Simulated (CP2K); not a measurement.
# NEXAFS of 2-carboxyfuran from linear-response TDDFT

Wanted: line positions and strengths at the C K edge of 2-carboxyfuran.

Calculated with CP2K 2026.2; linear-response TDDFT with core-valence separation, all-electron GAPW.

Most raw output is cut from this account.

## (1) The starting structure

Bond lengths: O1–C2 1.222 Å, C2–O3 1.354 Å, C2–C4 1.438 Å, C4–C5 1.384 Å, C5–C6 1.416 Å, C6–C7 1.374 Å, C4–O8 1.371 Å, C7–O8 1.357 Å, O3–H9 0.979 Å, C5–H10 1.082 Å, C6–H11 1.081 Å, C7–H12 1.081 Å. Angles: O1–C2–O3 119.7°, O1–C2–C4 128.8°, O3–C2–C4 111.5°, C2–O3–H9 102.5°, C2–C4–C5 132.4°, C2–C4–O8 118.5°, C5–C4–O8 109.0°, C4–C5–C6 106.9°, C4–C5–H10 125.5°, C6–C5–H10 127.6°, C5–C6–C7 106.1°, C5–C6–H11 127.7°, C7–C6–H11 126.2°, C6–C7–O8 110.5°.

## (2) Relaxing the start structure

The start structure is a rough guess, built from the bonding pattern.

run.inp reads:

```
&GLOBAL
  PROJECT mol
  RUN_TYPE GEO_OPT
  PRINT_LEVEL LOW
  PREFERRED_DIAG_LIBRARY SCALAPACK
&END GLOBAL
&MOTION
  &GEO_OPT
    OPTIMIZER BFGS
    MAX_ITER 60
    MAX_FORCE 6.0E-4
    MAX_DR 6.0E-3
    RMS_DR 3.0E-3
  &END GEO_OPT
&END MOTION
&FORCE_EVAL
  &DFT
    BASIS_SET_FILE_NAME BASIS_MOLOPT_UZH
    POTENTIAL_FILE_NAME POTENTIAL_UZH
    CHARGE 0
    &MGRID
      CUTOFF 320
      REL_CUTOFF 40
    &END MGRID
    &SCF
      EPS_SCF 1.0E-6
      MAX_SCF 60
    &END SCF
    &XC
      &XC_FUNCTIONAL PBE
      &END XC_FUNCTIONAL
    &END XC
  &END DFT
  &SUBSYS
    &CELL
      ABC 14 14 14
      PERIODIC XYZ
    &END CELL
    &TOPOLOGY
      &CENTER_COORDINATES
      &END CENTER_COORDINATES
    &END TOPOLOGY
    &COORD
      O     2.274600   -0.711200    1.382600
      C     1.697500   -0.245400    0.410800
      O     2.417000    0.213800   -0.640900
      C     0.284700   -0.096100    0.188500
      C    -0.445700    0.415000   -0.870800
      C    -1.813000    0.300400   -0.522000
      C    -1.840000   -0.272400    0.726600
      O    -0.579400   -0.516300    1.165800
      H     3.339400    0.051500   -0.354600
      H    -0.029700    0.820300   -1.783200
      H    -2.672100    0.597800   -1.107000
      H    -2.633200   -0.557300    1.404200
    &END COORD
    &KIND O
      BASIS_SET TZV2P-MOLOPT-PBE-GTH-q6
      POTENTIAL GTH-PBE-q6
    &END KIND
    &KIND C
      BASIS_SET TZV2P-MOLOPT-PBE-GTH-q4
      POTENTIAL GTH-PBE-q4
    &END KIND
    &KIND H
      BASIS_SET TZV2P-MOLOPT-PBE-GTH-q1
      POTENTIAL GTH-PBE-q1
    &END KIND
  &END SUBSYS
&END FORCE_EVAL
```

Launch:

```bash
$ OMP_NUM_THREADS=2 cp2k.psmp -i run.inp -o run.out
```

Run time: 9.3 min. Hardware: 2 threads of Arm Neoverse V2, shared host; peak memory 1.5 GiB; 15 min of CPU time.

The optimisation converged. Bond lengths (Å): O1–C2 1.220, C2–O3 1.373, C2–C4 1.459, C4–C5 1.376, C4–O8 1.378, C5–C6 1.423, C6–C7 1.372, C7–O8 1.365, O–H 0.979, C–H 1.083.

## (3) C K edge, PBEh(45%), aug-cc-pVDZ

One atom of each bonding pattern is excited: C2 (bonded to C and 2 O), C4 (bonded to 2 C and O), C5 (bonded to 2 C and H), C6 (bonded to 2 C and H) and C7 (bonded to C, O and H).

run.inp reads:

```
&GLOBAL
  PROJECT mol
  RUN_TYPE ENERGY
  PRINT_LEVEL LOW
  PREFERRED_DIAG_LIBRARY SCALAPACK
&END GLOBAL
&FORCE_EVAL
  &DFT
    BASIS_SET_FILE_NAME EMSL_BASIS_SETS
    POTENTIAL_FILE_NAME POTENTIAL
    AUTO_BASIS RI_XAS MEDIUM
    CHARGE 0
    &MGRID
      CUTOFF 300
      REL_CUTOFF 50
      NGRIDS 5
    &END MGRID
    &QS
      METHOD GAPW
    &END QS
    &POISSON
      PERIODIC NONE
      PSOLVER WAVELET
    &END POISSON
    &SCF
      SCF_GUESS ATOMIC
      EPS_SCF 1.0E-07
      MAX_SCF 60
    &END SCF
    &XC
      &XC_FUNCTIONAL
        &HYB_GGA_XC_PBEH
          _BETA 0.45
        &END HYB_GGA_XC_PBEH
      &END XC_FUNCTIONAL
      &HF
        FRACTION 0.45
        &MEMORY
          MAX_MEMORY 4800
        &END MEMORY
      &END HF
    &END XC
    &XAS_TDP
      &DONOR_STATES
        DEFINE_EXCITED BY_INDEX
        ATOM_LIST 2 4 5 6 7
        STATE_TYPES 1s 1s 1s 1s 1s
        N_SEARCH 8
        LOCALIZE
      &END DONOR_STATES
      TAMM_DANCOFF T
      N_EXCITED 30
      GRID C 150 200
      &KERNEL
        RI_REGION 3
        &XC_FUNCTIONAL
          &HYB_GGA_XC_PBEH
            _BETA 0.45
          &END HYB_GGA_XC_PBEH
        &END XC_FUNCTIONAL
        &EXACT_EXCHANGE
          FRACTION 0.45
        &END EXACT_EXCHANGE
      &END KERNEL
    &END XAS_TDP
    &LOCALIZE
    &END LOCALIZE
  &END DFT
  &SUBSYS
    &CELL
      ABC 15 15 15
      PERIODIC NONE
    &END CELL
    &TOPOLOGY
      &CENTER_COORDINATES
      &END CENTER_COORDINATES
    &END TOPOLOGY
    &COORD
      O     2.250604   -0.720941    1.379978
      C     1.714581   -0.236161    0.396987
      O     2.427639    0.254635   -0.668884
      C     0.279727   -0.092960    0.174187
      C    -0.460886    0.416671   -0.867367
      C    -1.827888    0.283408   -0.495225
      C    -1.828004   -0.298140    0.747180
      O    -0.554596   -0.536833    1.176633
      H     3.365734    0.119733   -0.422887
      H    -0.054802    0.829961   -1.783457
      H    -2.699343    0.578378   -1.068593
      H    -2.612766   -0.597750    1.431447
    &END COORD
    &KIND O
      BASIS_SET aug-cc-pVDZ
      POTENTIAL ALL
    &END KIND
    &KIND C
      BASIS_SET aug-cc-pVDZ
      POTENTIAL ALL
    &END KIND
    &KIND H
      BASIS_SET aug-cc-pVDZ
      POTENTIAL ALL
    &END KIND
  &END SUBSYS
&END FORCE_EVAL
```

Run time: 2.2 min. Hardware: 2 threads; peak memory 2.9 GiB; 3.9 min of CPU time.

220 basis functions. The leading line of an atom is its first one with 35 % of the strongest within 2.5 eV of its lowest line over the strength cut. The first lines with a strength over 0.0015, states within 0.01 eV together:

```
                     atom  energy (eV)  states  strength, one atom
 C2 (bonded to C and 2 O)       283.48       1              0.0657
                                288.23       1              0.0038
                                288.41       1              0.0155
                                289.06       1              0.0015
                                289.58       1              0.0019
                                289.63       1              0.0021
                                289.97       1              0.0153
 C4 (bonded to 2 C and O)       282.56       1              0.0317
                                286.12       1              0.0195
                                286.35       1              0.0168
                                286.78       1              0.0128
                                286.86       1              0.0118
                                287.18       1              0.0074
                                287.73       1              0.0102
 C5 (bonded to 2 C and H)       281.24       1              0.0471
                                284.63       1              0.0071
                                284.90       1              0.0091
                                285.95       1              0.0029
                                286.39       1              0.0017
                                286.46       1              0.0028
                                287.05       1              0.0025
 C6 (bonded to 2 C and H)       282.08       1              0.0385
                                283.08       1              0.0160
                                284.50       1              0.0106
                                285.66       1              0.0024
                                286.08       1              0.0023
                                286.10       1              0.0015
                                286.25       1              0.0027
C7 (bonded to C, O and H)       282.38       1              0.0535
                                285.95       1              0.0053
                                286.06       1              0.0164
                                286.81       1              0.0144
                                287.10       1              0.0057
                                287.49       1              0.0026
                                287.66       1              0.0035
```

On this uncorrected scale the thresholds (GW2X ionisation energy less its shift, from the run below) lie at C2 290.1, C4 288.0, C5 286.8, C6 286.6 and C7 288.2 eV; lines above them are discretised continuum.

Broadened with Gaussians of full width 0.5 eV, alike atoms added (oscillator strength per eV; rows of zeros left out):

```
E (eV)    sum     C2     C4     C5
280.75  0.007  0.000  0.000  0.007
281.00  0.048  0.000  0.000  0.048
281.25  0.088  0.000  0.000  0.088
281.50  0.042  0.000  0.000  0.041
281.75  0.028  0.000  0.000  0.005
282.00  0.089  0.000  0.002  0.000
282.25  0.155  0.000  0.021  0.000
282.50  0.155  0.000  0.057  0.000
282.75  0.073  0.000  0.040  0.000
283.00  0.046  0.010  0.007  0.000
283.25  0.091  0.069  0.000  0.000
283.50  0.127  0.122  0.000  0.000
283.75  0.055  0.055  0.000  0.000
284.00  0.008  0.006  0.000  0.000
284.25  0.013  0.000  0.000  0.003
284.50  0.034  0.000  0.000  0.014
284.75  0.035  0.000  0.000  0.025
285.00  0.020  0.000  0.000  0.018
285.25  0.006  0.000  0.000  0.005
285.50  0.009  0.000  0.001  0.002
285.75  0.038  0.000  0.009  0.006
286.00  0.097  0.000  0.039  0.009
286.25  0.108  0.000  0.060  0.011
286.50  0.078  0.000  0.047  0.011
286.75  0.090  0.000  0.051  0.007
287.00  0.089  0.000  0.042  0.012
287.25  0.072  0.000  0.022  0.020
287.50  0.079  0.000  0.016  0.025
287.75  0.087  0.001  0.020  0.025
288.00  0.064  0.009  0.010  0.013
288.25  0.077  0.029  0.005  0.008
288.50  0.105  0.030  0.011  0.017
288.75  0.086  0.009  0.012  0.020
289.00  0.057  0.003  0.009  0.011
289.25  0.050  0.004  0.010  0.009
289.50  0.051  0.010  0.015  0.011
289.75  0.078  0.025  0.025  0.011
290.00  0.102  0.042  0.027  0.012
290.25  0.074  0.031  0.014  0.015
290.50  0.048  0.012  0.010  0.018
290.75  0.035  0.013  0.007  0.009
```

## (4) GW2X correction, C K edge

Changed: GW2X switched on. The orbitals of the earlier run with this functional and basis are copied in, so most of the SCF is skipped.

Changes to run.inp since step 3:

```diff
@@ -25,3 +25,3 @@
     &SCF
-      SCF_GUESS ATOMIC
+      SCF_GUESS RESTART
       EPS_SCF 1.0E-07
@@ -64,2 +64,4 @@
       &END KERNEL
+      &GW2X
+      &END GW2X
     &END XAS_TDP
```

Elapsed: 54 s, on 2 threads; peak memory 3 GiB.

The closing ENERGY line (-416.279 Ha) differs from the SCF total energy (-418.213 Ha); it is printed after the GW2X step and isn't used here.

Against PBEh(45%) in aug-cc-pVDZ, the leading lines move by +6.54 eV (C2, to 290.02), +5.53 eV (C4, to 288.09), +5.87 eV (C5, to 287.11), +5.98 eV (C6, to 288.06) and +5.79 eV (C7, to 288.17).

```
atom  GW2X shift (eV)  core ionisation energy (eV)  leading line (eV)  term value (eV)
  C2             6.54                       296.66             290.02             6.64
  C4             5.53                       293.58             288.09             5.49
  C5             5.88                       292.72             287.11             5.61
  C6             5.98                       292.57             288.06             4.51
  C7             5.79                       293.94             288.17             5.77
```

## (5) Another functional, C K edge

Changed: functional from PBEh(45%) to PBE0.

Changes to run.inp since step 3:

```diff
@@ -32,3 +32,2 @@
         &HYB_GGA_XC_PBEH
-          _BETA 0.45
         &END HYB_GGA_XC_PBEH
@@ -36,3 +35,3 @@
       &HF
-        FRACTION 0.45
+        FRACTION 0.25
         &MEMORY
@@ -57,3 +56,2 @@
           &HYB_GGA_XC_PBEH
-            _BETA 0.45
           &END HYB_GGA_XC_PBEH
@@ -61,3 +59,3 @@
         &EXACT_EXCHANGE
-          FRACTION 0.45
+          FRACTION 0.25
         &END EXACT_EXCHANGE
```

Elapsed: 2.1 min, on 2 threads; peak memory 2.9 GiB.

Against PBEh(45%) in aug-cc-pVDZ, the leading lines move by -5.33 eV (C2, to 278.15), -5.92 eV (C4, to 276.64), -5.76 eV (C5, to 275.48) and -5.61 eV (C7, to 276.77); the strength of C2's goes from 0.0657 to 0.0439. For C6 the rule picks another line of the list in the two runs, so no shift is given. The next line of C2 over the strength cut lies 3.35 eV higher, against 4.75.

## (6) Another basis, C K edge

Changed: basis from aug-cc-pVDZ to 6-31G*.

Changes to run.inp since step 3:

```diff
@@ -92,3 +92,3 @@
     &KIND O
-      BASIS_SET aug-cc-pVDZ
+      BASIS_SET 6-31G*
       POTENTIAL ALL
@@ -96,3 +96,3 @@
     &KIND C
-      BASIS_SET aug-cc-pVDZ
+      BASIS_SET 6-31G*
       POTENTIAL ALL
@@ -100,3 +100,3 @@
     &KIND H
-      BASIS_SET aug-cc-pVDZ
+      BASIS_SET 6-31G*
       POTENTIAL ALL
```

Wall time 64 s (2 threads); peak memory 1.8 GiB; 1.7 min of CPU time.

Against PBEh(45%) in aug-cc-pVDZ, the leading lines move by +0.11 eV (C2, to 283.59), +0.02 eV (C4, to 282.58), +0.02 eV (C5, to 281.26), +0.07 eV (C6, to 282.15) and +0.02 eV (C7, to 282.40). The next line of C2 over the strength cut lies 5.02 eV higher, against 4.75.

```
                     atom  energy (eV)  states  strength, one atom
 C2 (bonded to C and 2 O)       283.59       1              0.0655
                                288.61       1              0.0160
                                289.54       1              0.0174
                                290.50       1              0.0033
 C4 (bonded to 2 C and O)       282.58       1              0.0317
                                286.29       1              0.0190
                                286.78       1              0.0456
                                287.22       1              0.0128
 C5 (bonded to 2 C and H)       281.26       1              0.0467
                                284.81       1              0.0068
                                286.17       1              0.0258
                                287.29       1              0.0050
 C6 (bonded to 2 C and H)       282.15       1              0.0390
                                283.17       1              0.0150
                                285.81       1              0.0270
                                287.64       1              0.0107
C7 (bonded to C, O and H)       282.40       1              0.0529
                                286.08       1              0.0051
                                287.06       1              0.0491
                                287.62       1              0.0211
```

## (7) Full TDDFT, C K edge

Changed: the Tamm–Dancoff approximation dropped. The orbitals of the earlier run with this functional and basis are copied in, so most of the SCF is skipped.

Changes to run.inp since step 3:

```diff
@@ -25,3 +25,3 @@
     &SCF
-      SCF_GUESS ATOMIC
+      SCF_GUESS RESTART
       EPS_SCF 1.0E-07
@@ -50,3 +50,3 @@
       &END DONOR_STATES
-      TAMM_DANCOFF T
+      TAMM_DANCOFF F
       N_EXCITED 30
```

Run time: 50 s. Hardware: 2 threads; peak memory 2.9 GiB.

Against PBEh(45%) in aug-cc-pVDZ, the leading lines move by 0.00 eV (C2, to 283.48), 0.00 eV (C4, to 282.56), -0.01 eV (C5, to 281.23), 0.00 eV (C6, to 282.08) and 0.00 eV (C7, to 282.38).

## (8) The C K edge level by level

```
           level  exact exchange (%)  C2 (eV)  C4 (eV)  C5 (eV)  C6 (eV)  C7 (eV)
            PBE0                  25   278.15   276.64   275.48  276.96*   276.77
       PBEh(45%)                  45   283.48   282.56   281.24   282.08   282.38
PBEh(45%) + GW2X                  45   290.02   288.09   287.11   288.06   288.17
```

Leading lines; a star marks one with a weaker line over the strength cut below it.

## (9) What came out

```
C 1s ionisation energy, PBEh(45%) + GW2X  : C2 296.66, C4 293.58, C5 292.72, C6 292.57 and C7 293.94 eV
C K edge, leading lines, PBEh(45%) + GW2X : C2 290.02 eV, C4 288.09 eV, C5 287.11 eV, C6 288.06 eV and C7 288.17 eV
```

**Reading.** At the C K edge the leading line of C2 moves from 278.1 eV (PBE0) to 283.5 eV (PBEh(45%)); with GW2X it lies at 290.0 eV (PBEh(45%)). At PBEh(45%) + GW2X the leading lines run from C5 (bonded to 2 C and H) to C2 (bonded to C and 2 O) over 2.91 eV. Lines are vertical, at one geometry, with no vibrational structure. GW2X ionisation energies and lines can be off by 1 to 2 eV either way, and a good line position may hide errors that cancel. These values hold no scalar relativity, about 0.1 eV for C 1s. Rydberg lines, and the discretised continuum above threshold, depend on the basis and the box.

[Logs are printed without paths, hosts, clocks, repeated set-up lines and the standing remarks that a program may print on its own settings, such as how far it seeks lower states.]

[Hosts, paths, dates, database ids (printed as entryN), source tags and the programs' standing remarks are cut or masked in the printed files.]
